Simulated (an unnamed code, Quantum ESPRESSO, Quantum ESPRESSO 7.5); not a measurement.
# Screening and band shifts of 1T-BiSCl, 1 layer

How does 1T-BiSCl, 1 layer respond to a gate-like field without added charge?

Main program and level: Quantum ESPRESSO 7.5; plane-wave DFT, vdW-DF-cx, GBRV ultrasoft pseudopotentials made under PBE (geometry and cross-check by the unnamed code with PAW datasets; geometry under PBE).

### Step 1. Set-up

The cell holds 3 atoms: 1 Cl, 1 Bi and 1 S. Its edges and angles: a = 4.080 Å, b = 4.080 Å, c = 19.809 Å, α = 90.0°, β = 90.0°, γ = 120.0°. It derives from BiSCl. Vacuum lies along c.

This sheet is a model structure: its symmetry is held, and its stability is not tested here.

### Step 2. Relaxation with the unnamed code

The geometry comes first, from a plane-wave PAW code, so that the later runs on this slab share one structure.

The input, input.yaml:

```yaml
crystal:
  lattice:
    - [4.07975, 0.0, 0.0]
    - [-2.039875, 3.5331671411, 0.0]
    - [0.0, 0.0, 19.8092341179]
  atoms:
    - { symbol: Cl, position: [0.6666666667, 0.3333333333, 0.4290928135] }
    - { symbol: Bi, position: [0.0, 0.0, 0.501916592] }
    - { symbol: S, position: [0.3333333333, 0.6666666667, 0.5709071865] }
kpoints:
  mp_grid: { grid: [12, 12, 1] }
hamiltonian:
  xc: pbe
scf:
  occupations: { method: fermi_dirac, width: 0.05 }
  convergence: { dr2_threshold: 1.0e-08 }
efield:
  axis: 3
  dipole_correction: true
  ramp_position: 0.97
  ramp_width: 0.04
relax:
  f_tol: 0.01
  cell: { fix: [c, alpha, beta] }
output:
  write_potential: true
  write_density: true
  volumetric_format: npy
```

On the command line:

```bash
$ dft run input.yaml --threads 4 --pin off --max-ram 8192MiB --backend cpu --events-out ev --progress --plain --runs-dir out
```

Numbers of over 12 decimals in the logs are rounded to 6 here.

The program printed:

```text
Warning: relax.cell: scf.convergence.dr2_threshold = 1e-8 eV is looser than the 3e-10 eV advised for a relaxation that steers and ends on the stress (1e-10 eV for each atom of the cell: 3). What an SCF threshold leaves in a stress goes as its square root, and in the free energy as the threshold itself, and one threshold admits the most on a small cell: [figures from the program's tests cut] Set scf.convergence.dr2_threshold to 3e-10 eV or tighter. The threshold is an SCF's pass mark: one that does not reach it within its budget of iterations ends unconverged, or closes short of it on a stop that the run arms, and scf.convergence.dr2_threshold's page says what that costs each kind of run
Engine: dft, aarch64-unknown-linux-gnu
Pseudopotentials: kind: paw
Pseudopotential: Cl, paw, valence charge 7, recommended cutoff 420 eV (normal), Cl.paw
Pseudopotential: Bi, paw, valence charge 15, recommended cutoff 420 eV (normal), Bi.paw
Pseudopotential: S, paw, valence charge 6, recommended cutoff 420 eV (normal), S.paw
Functional definition: PBE
  parameter kappa = 0.804
  parameter beta = 0.066725
  exchange = pbe_x(kappa = kappa, mu = beta*pi^2/3)
  correlation = pbe_c(beta = beta)
Crystal: 3 atoms, lattice volume = 285.539 Å³
Basis set: ecut = 420 eV, 5563 PW (Γ), exchange–correlation on 60×60×270 points (8 copies of the dense FFT grid, shifted against one another)
Bands: 18, of which v1, the nominal top of the filled ones, is band 14 counted from 1 (13 counted from 0)
Symmetry: 6 space group operations
Space group: P3m1 (ITA 156), of the structure as read, at distance tolerance 6.6e-5 Å
k-points: 19 of 144 (time reversal used)
Non-local potential: Cl, projectors of the file, l = 0: 2, l = 1: 2, l = 2: 2
Non-local potential: Bi, projectors of the file, l = 0: 2, l = 1: 2, l = 2: 2, l = 3: 2
Non-local potential: S, projectors of the file, l = 0: 2, l = 1: 2, l = 2: 2
PAW form: soft (Blöchl's): semilocal exchange-correlation on the pseudo side does not see the compensation charge
PAW one-centre angular grid: Cl, 110 points (default); XC on 64 Gauss nodes
PAW one-centre angular grid: Bi, 590 points (default); XC on 64 Gauss nodes
PAW one-centre angular grid: S, 110 points (default); XC on 64 Gauss nodes
Initial density: superposition of atomic densities (neutral atoms: chi_scale 0, normalization atom), corrected by the library's trained network
Initial wavefunctions: pseudopotential atomic-orbital guess
Functional: x = pbe(κ = 0.804, μ = 0.219515), c = pbe(β = 0.066725)
SCF iter   1: F=—  HF=-14379.805847 eV  |F-HF|=—  |Δ(HF+E_count)|=         —  Δρ=7.26e-4  dr2=1.22e-2  ethr=1.77e-3  p=-0.011 e·Å  D=-7.09e-3 V/Å  ΔV_dip=0.14 eV  dr2_dipole=5.19e-3  V_vac-E_F(+/−)=5.79/5.65 eV  ⟨swp⟩=8.6  Hψ=2220  notcnv=0
efield: sawtooth ramp at fractional position 0.9700 (set: `efield.ramp_position`, or a place that a band, a saddle search or an elastic batch's reference lends), width 0.0400; the density the first Hamiltonian is built on has a dipole p = -0.011 e·Å; the dipole correction subtracts the counter field D = -7.09e-3 V/Å, which shifts the + side's vacuum level by +0.14 eV against the − side's; the planar-averaged density in the ramp window peaks in size at 2.5e-6 e/Å³
preconditioner: auto → Resta (q_TF=auto, 1.853 Å⁻¹)  ε∞=1.8  [insulator: Δε(μ)=1.526 eV  Ē_g=10.119 eV  σ=0.050 eV  W_gap=1.00  n_scr=28 (ndim 8)  ℏωp=9.3 eV  f_vac=0.688  D(μ)=0.00/eV (n_scr^D=0)  ε∞_Penn≈1.8  vacuum switching on, ρ_ref=7.4e-3 e/Å³]
SCF iter   2: F=—  HF=-14379.807668 eV  |F-HF|=—  |Δ(HF+E_count)|=   1.82e-3  Δρ=1.23e-3  dr2=2.04e-2  ethr=4.35e-5  p=-0.050 e·Å  D=-3.16e-2 V/Å  ΔV_dip=0.63 eV  dr2_dipole=2.41e-3  V_vac-E_F(+/−)=6.01/5.39 eV  ⟨swp⟩=3.4  Hψ=896  notcnv=0
SCF iter   3: F=—  HF=-14379.805314 eV  |F-HF|=—  |Δ(HF+E_count)|=   2.35e-3  Δρ=3.36e-4  dr2=1.67e-3  ethr=4.35e-5  p=-0.038 e·Å  D=-2.41e-2 V/Å  ΔV_dip=0.48 eV  dr2_dipole=6.18e-4  V_vac-E_F(+/−)=5.95/5.48 eV  ⟨swp⟩=2.6  Hψ=520  notcnv=0
SCF iter   4: F=—  HF=-14379.805282 eV  |F-HF|=—  |Δ(HF+E_count)|=   3.21e-5  Δρ=1.23e-4  dr2=6.98e-5  ethr=5.95e-6  p=-0.047 e·Å  D=-3.00e-2 V/Å  ΔV_dip=0.59 eV  dr2_dipole=2.39e-5  V_vac-E_F(+/−)=6.01/5.41 eV  ⟨swp⟩=1.4  Hψ=365  notcnv=0
SCF iter   5: F=—  HF=-14379.805387 eV  |F-HF|=—  |Δ(HF+E_count)|=   1.05e-4  Δρ=4.40e-5  dr2=5.17e-6  ethr=2.49e-7  p=-0.051 e·Å  D=-3.23e-2 V/Å  ΔV_dip=0.64 eV  dr2_dipole=3.40e-7  V_vac-E_F(+/−)=6.04/5.40 eV  ⟨swp⟩=2.1  Hψ=481  notcnv=0
SCF iter   6: F=—  HF=-14379.805429 eV  |F-HF|=—  |Δ(HF+E_count)|=   4.24e-5  Δρ=1.13e-5  dr2=3.68e-7  ethr=1.85e-8  p=-0.052 e·Å  D=-3.28e-2 V/Å  ΔV_dip=0.65 eV  dr2_dipole=1.66e-10  V_vac-E_F(+/−)=6.04/5.39 eV  ⟨swp⟩=2.2  Hψ=509  notcnv=0
SCF iter   7: F=—  HF=-14379.805429 eV  |F-HF|=—  |Δ(HF+E_count)|=   2.10e-7  Δρ=3.06e-6  dr2=2.81e-8  ethr=1.32e-9  p=-0.052 e·Å  D=-3.29e-2 V/Å  ΔV_dip=0.65 eV  dr2_dipole=1.67e-10  V_vac-E_F(+/−)=6.04/5.39 eV  ⟨swp⟩=2.0  Hψ=491  notcnv=0
SCF iter   8: F=-14379.805429 eV  HF=-14379.805429 eV  |F-HF|=5.70e-9  |Δ(HF+E_count)|=   3.57e-8  Δρ=8.88e-7  dr2=1.56e-9  ethr=3.57e-11  p=-0.052 e·Å  D=-3.29e-2 V/Å  ΔV_dip=0.65 eV  dr2_dipole=6.16e-11  V_vac-E_F(+/−)=6.04/5.39 eV  ⟨swp⟩=10.0  Hψ=2582  notcnv=0
SCF 1 converged in 8 iterations: F = -14379.805429 eV  dr2 = 1.56e-9
  greatest PAW one-centre occupation: 0.990 electrons in one spin orbital (limit 2), on the Bi atom at site 1 (counted from 0), in its partial waves of l = 2
relax step   1: F+E_penalty+E_count = -14379.80542924 eV  Δ(F+E_penalty+E_count) = +0.000e0 eV  max|allowed force component| = 1.562e0 eV/Å  Δτ_max = 0.0000 Å  P = +1.513 GPa  Ω = 285.539 Å³  fix = [c, alpha, beta]  reactions: c +1.614 GPa  (8 SCF iters, accepted)
Crystal: 3 atoms, lattice volume = 289.254 Å³
Basis set: ecut = 420 eV, 5623 PW (Γ), exchange–correlation on 60×60×270 points (8 copies of the dense FFT grid, shifted against one another)
Initial density: handed on by an earlier stage of this run
Initial wavefunctions: those handed on with the density
iter 1 solved again at ethr=1.26e-3 eV; its pass at ethr=3.10e-3 eV (dr2=3.54e-1 eV) is discarded
SCF iter   1: F=—  HF=-14380.114270 eV  |F-HF|=—  |Δ(HF+E_count)|=         —  Δρ=4.03e-3  dr2=3.55e-1  ethr=1.26e-3  p=-0.053 e·Å  D=-3.29e-2 V/Å  ΔV_dip=0.65 eV  dr2_dipole=8.03e-2  V_vac-E_F(+/−)=5.96/5.31 eV  ⟨swp⟩=1.0  Hψ=2408  notcnv=0
[...]
SCF iter   3: F=—  HF=-14380.051279 eV  |F-HF|=—  |Δ(HF+E_count)|=   1.29e-3  Δρ=4.62e-4  dr2=2.20e-3  ethr=3.86e-5  p=0.019 e·Å  D=1.23e-2 V/Å  ΔV_dip=-0.24 eV  dr2_dipole=3.45e-4  V_vac-E_F(+/−)=5.80/6.05 eV  ⟨swp⟩=2.3  Hψ=434  notcnv=0
SCF iter   4: F=—  HF=-14380.050971 eV  |F-HF|=—  |Δ(HF+E_count)|=   3.08e-4  Δρ=1.81e-4  dr2=2.03e-4  ethr=7.85e-6  p=0.017 e·Å  D=1.07e-2 V/Å  ΔV_dip=-0.21 eV  dr2_dipole=1.50e-5  V_vac-E_F(+/−)=5.81/6.03 eV  ⟨swp⟩=1.0  Hψ=358  notcnv=0
SCF iter   5: F=—  HF=-14380.050954 eV  |F-HF|=—  |Δ(HF+E_count)|=   1.70e-5  Δρ=5.20e-5  dr2=8.33e-6  ethr=7.26e-7  p=0.016 e·Å  D=1.04e-2 V/Å  ΔV_dip=-0.21 eV  dr2_dipole=1.57e-7  V_vac-E_F(+/−)=5.82/6.02 eV  ⟨swp⟩=2.2  Hψ=485  notcnv=0
SCF iter   6: F=—  HF=-14380.051007 eV  |F-HF|=—  |Δ(HF+E_count)|=   5.36e-5  Δρ=1.49e-5  dr2=5.74e-7  ethr=2.97e-8  p=0.016 e·Å  D=1.05e-2 V/Å  ΔV_dip=-0.21 eV  dr2_dipole=1.34e-8  V_vac-E_F(+/−)=5.81/6.02 eV  ⟨swp⟩=2.1  Hψ=500  notcnv=0
SCF iter   7: F=—  HF=-14380.051008 eV  |F-HF|=—  |Δ(HF+E_count)|=   5.30e-7  Δρ=2.28e-6  dr2=1.55e-8  ethr=2.05e-9  p=0.017 e·Å  D=1.05e-2 V/Å  ΔV_dip=-0.21 eV  dr2_dipole=1.86e-10  V_vac-E_F(+/−)=5.81/6.02 eV  ⟨swp⟩=2.1  Hψ=500  notcnv=0
SCF iter   8: F=-14380.051008 eV  HF=-14380.051008 eV  |F-HF|=4.06e-10  |Δ(HF+E_count)|=   2.41e-8  Δρ=8.44e-7  dr2=2.48e-9  ethr=3.57e-11  p=0.017 e·Å  D=1.05e-2 V/Å  ΔV_dip=-0.21 eV  dr2_dipole=1.35e-12  V_vac-E_F(+/−)=5.81/6.02 eV  ⟨swp⟩=9.8  Hψ=2398  notcnv=0
SCF 3 converged in 8 iterations: F = -14380.051008 eV  dr2 = 2.48e-9
relax step   3: F+E_penalty+E_count = -14380.05100778 eV  Δ(F+E_penalty+E_count) = -2.688e-3 eV  max|allowed force component| = 2.300e-1 eV/Å  Δτ_max = 0.0613 Å  P = -0.180 GPa  Ω = 284.982 Å³  energy of the carried Pulay correction = +2.002e-5 eV  fix = [c, alpha, beta]  reactions: c -0.179 GPa  (8 SCF iters, accepted)
[...]
relax step   4: F+E_penalty+E_count = -14380.05480037 eV  Δ(F+E_penalty+E_count) = -3.793e-3 eV  max|allowed force component| = 1.503e-2 eV/Å  Δτ_max = 0.0211 Å  P = -0.048 GPa  Ω = 285.209 Å³  energy of the carried Pulay correction = +1.187e-5 eV  fix = [c, alpha, beta]  reactions: c -0.015 GPa  (7 SCF iters, accepted)
[...]
relax step   5: F+E_penalty+E_count = -14380.05493787 eV  Δ(F+E_penalty+E_count) = -1.375e-4 eV  max|allowed force component| = 3.807e-3 eV/Å  Δτ_max = 0.0003 Å  P = -0.025 GPa  Ω = 284.836 Å³  energy of the carried Pulay correction = +2.528e-5 eV  fix = [c, alpha, beta]  reactions: c +0.001 GPa  (5 SCF iters, accepted)
Initial wavefunctions: pseudopotential atomic-orbital guess (no wavefunctions were taken with the density)
iter 1 solved again at ethr=1.14e-6 eV; its pass at ethr=3.10e-3 eV (dr2=3.20e-4 eV) is discarded
SCF iter   1: F=—  HF=-14380.054853 eV  |F-HF|=—  |Δ(HF+E_count)|=         —  Δρ=1.82e-6  dr2=5.03e-9  ethr=1.14e-6  p=0.022 e·Å  D=1.41e-2 V/Å  ΔV_dip=-0.28 eV  dr2_dipole=1.34e-10  V_vac-E_F(+/−)=5.78/6.06 eV  ⟨swp⟩=3.9  Hψ=3195  notcnv=0
efield: sawtooth ramp at fractional position 0.9700 (set: `efield.ramp_position`, or a place that a band, a saddle search or an elastic batch's reference lends), width 0.0400; the density the first Hamiltonian is built on has a dipole p = 0.022 e·Å; the dipole correction subtracts the counter field D = 1.41e-2 V/Å, which shifts the + side's vacuum level by -0.28 eV against the − side's; the planar-averaged density in the ramp window peaks in size at 8.0e-7 e/Å³
eigensolver tolerance schedule: the retry pair's looser diagonalisation over-reported the residual by 63610.70 of it (diagonalisation noise at an unbounded share of the residual, at the tolerance the schedule requests for it); recorded, not acted on — ethr = c·dr2/N_el stays at c = 1.0e-1
SCF iter   2: F=—  HF=-14380.054916 eV  |F-HF|=—  |Δ(HF+E_count)|=   6.36e-5  Δρ=1.25e-6  dr2=2.43e-9  ethr=1.80e-11  p=0.022 e·Å  D=1.41e-2 V/Å  ΔV_dip=-0.28 eV  dr2_dipole=4.90e-11  V_vac-E_F(+/−)=5.78/6.06 eV  ⟨swp⟩=16.2  Hψ=3669  notcnv=0
SCF iter   3: F=-14380.054916 eV  HF=-14380.054916 eV  |F-HF|=4.07e-10  |Δ(HF+E_count)|=  4.67e-10  Δρ=7.48e-7  dr2=7.50e-10  ethr=8.69e-12  p=0.022 e·Å  D=1.41e-2 V/Å  ΔV_dip=-0.28 eV  dr2_dipole=2.94e-11  V_vac-E_F(+/−)=5.78/6.06 eV  ⟨swp⟩=6.2  Hψ=2108  notcnv=0
SCF 6 converged in 3 iterations: F = -14380.054916 eV  dr2 = 7.50e-10
relax step   6: F+E_penalty+E_count = -14380.05491629 eV  Δ(F+E_penalty+E_count) = +2.158e-5 eV  max|allowed force component| = 3.820e-3 eV/Å  Δτ_max = 0.0000 Å  P = -0.026 GPa  Ω = 284.836 Å³  fix = [c, alpha, beta]  reactions: c +0.001 GPa  stress off target by 3.90e-2 GPa on what of the cell is left free  SCF on the basis re-selected at this cell (its energy is not comparable with the rows above)  (3 SCF iters)
basis re-selected at this cell: Δ(F+E_penalty+E_count) = +2.158e-5 eV, ΔP = -0.000 GPa vs the last step (what re-selecting the basis moved, of the pressure what is left beyond the Pulay correction that the steps carried, after the strain that the cell walked since its last selection, with what the two solves' SCF thresholds leave and, on support functions, any second-order correction that the steps lacked; it is no m [...]
SCF converged after 3 iterations
Free energy (F): -14380.054916 eV
Harris-Foulkes:  -14380.054916 eV  (|F-HF|=4.07e-10)
Internal energy: -14380.054916 eV  (E = F + TS)
E sigma→0 (E₀):  -14380.054916 eV
Fermi energy:    -2.406502 eV
Dipole field:    D = 0.014103 V/Å  (p = 0.022200 e·Å, saw-weighted, corrected)
Work function:   Φ+ = 5.7797 eV   Φ− = 6.0591 eV
Levels:          The Fermi level and band energies are counted from a zero that moves with the ramp; work functions are not
--- Per-component energies (eV) ---
  E_band       = -408.515553
  E_kinetic    = 566.067250
  E_local      = -12053.795262  (includes V_loc(G=0)·N_el)
  E_nonlocal   = 619.678813
  E_hartree    = 5549.859163
  E_xc         = -355.336457
  E_vxc        = -352.997214  (∫ρ·V_xc dr)
  E_paw        = -11921.780212  (= ΣΔE_a)
  E_vpaw       = -287.112708  (= ΣTr[D̂ρ^β])
  E_aug_tail   = -0.000331  (compensation charges beyond the density's cutoff)
  E_efield     = 0.000157  (sawtooth field / dipole correction)
  E_vefield    = -0.074039  (∫n·V_field dr)
  E_ewald      = 3215.251964
  E_smearing   = -0.000000  (= −TS)
  E_closure    = -0.000000  (closes the sum)
  Σ components = -14380.054916   (vs F -14380.054916, Δ=0.00e0)
--- Forces (eV/Å), atoms counted from 1 ---
  atom   1  Cl     0.00000000     0.00000000    -0.00203253
  atom   2  Bi     0.00000000    -0.00000000     0.00381906
  atom   3  S     -0.00000000     0.00000000    -0.00178967
  max |Σ_I F_I| component: 3.15e-6 eV/Å
--- Stress (GPa, compression-positive) ---
       -0.039044       0.000000       0.000000
        0.000000      -0.039044      -0.000000
        0.000000      -0.000000       0.000551
  P = ⅓ Tr σ = -0.0258 GPa (-0.258 kbar)
--- Band table (eV; the first three rows and the last of 19) ---
  k-point 0: bands = [... 10 lower, -5.1254, -4.3089, -4.3089, -3.6615, -1.5821, -0.0724, -0.0724, 2.8918]
  k-point 1: bands = [... 10 lower, -5.0858, -4.5213, -4.3338, -3.4984, -1.3229, -0.1202, 0.0345, 2.9987]
  k-point 2: bands = [... 10 lower, -5.3475, -4.6277, -4.3948, -3.3946, -0.9085, 0.0312, 0.2973, 3.2172]
  k-point 18: bands = [... 10 lower, -6.4497, -4.8624, -4.4686, -3.6379, 0.5482, 0.9146, 1.2115, 4.6104]
--- Relaxed structure (5 steps of the walk, 5 accepted, 1 SCFs on fresh bases) ---
  F+E_penalty+E_count = -14380.05491629 eV   max|allowed force component| = 3.820e-3 eV/Å   (the final SCF, on the basis selected at the relaxed cell)
  cell:  # Å, volume = 284.8357 Å³
    - [4.074723, 0.0, 0]
    - [-2.037361, 3.528814, 0]
    - [0, 0, 19.8092341179]
  atoms:
    - { symbol: Cl, position: [0.666667, 0.333333, 0.417636] }
    - { symbol: Bi, position: [2.74953283575436e-18, 0, 0.506334] }
    - { symbol: S, position: [0.333333, 0.666667, 0.577947] }
```

Run time: 12 s. Hardware: 4 threads of Arm Neoverse V2, shared host; peak memory 0.58 GiB; 45 s of CPU time.

The steps of the relaxation:

| step | energy less that of the first step (eV) | largest force component (eV/Å) | pressure (GPa) | volume (Å³) |
| --- | --- | --- | --- | --- |
| 1 | 0.0000 | 1.5618 | 1.51 | 285.54 |
| 2 | -0.2429 | 0.1918 | 0.03 | 289.25 |
| 3 | -0.2456 | 0.2300 | -0.18 | 284.98 |
| 4 | -0.2494 | 0.0150 | -0.05 | 285.21 |
| 5 | -0.2495 | 0.0038 | -0.03 | 284.84 |
| 6* | -0.2495 | 0.0038 | -0.03 | 284.84 |

Relaxation steps marked * repeat the geometry before them on a plane-wave basis chosen anew for their cell, so energy and pressure can jump there.

| cell as run | before | after | change |
| --- | --- | --- | --- |
| a (Å) | 4.080 | 4.075 | -0.1 % |
| b (Å) | 4.080 | 4.075 | -0.1 % |

The atoms that moved most (Å, along periodic axes as changes of fractional coordinates times the final cell, across vacuum about the mean position):

| atom | dx | dy | dz | length |
| --- | --- | --- | --- | --- |
| Cl1 | 0.000 | 0.000 | -0.227 | 0.227 |
| S3 | 0.000 | 0.000 | 0.139 | 0.139 |
| Bi2 | 0.000 | 0.000 | 0.088 | 0.088 |

Final coordinates:

```
Cl Bi S
1.0
     4.07472    0.00000    0.00000
    -2.03736    3.52881    0.00000
     0.00000    0.00000   19.80923
Cl Bi S
1 1 1
Direct
  0.66667 0.33333 0.41764
  0.00000 0.00000 0.50633
  0.33333 0.66667 0.57795
```

This step gave:

```
free energy                                                      : -14380.0549 eV
Fermi energy                                                     : -2.407 eV
gap by band count                                                : 1.807 eV
symmetry operations                                              : 6
dipole along the normal                                          : 0.02220 e·Å
vacuum level at the upper face over a Fermi level inside the gap : 5.780 eV
vacuum level at the lower face over a Fermi level inside the gap : 6.059 eV
```

[end of part 1 of 6]

[Logs are printed without paths, hosts, clocks, repeated set-up lines and the standing remarks that a program may print on its own settings, such as how far it seeks lower states.]

[Hosts, paths, dates, database ids (printed as entryN), source tags and the programs' standing remarks are cut or masked in the printed files.]

[Maps of the electrostatic potential energy from the unnamed code leave out the sawtooth potential of an applied field or a dipole correction, so their vacuum need not be flat; planar profiles and work functions include it.]
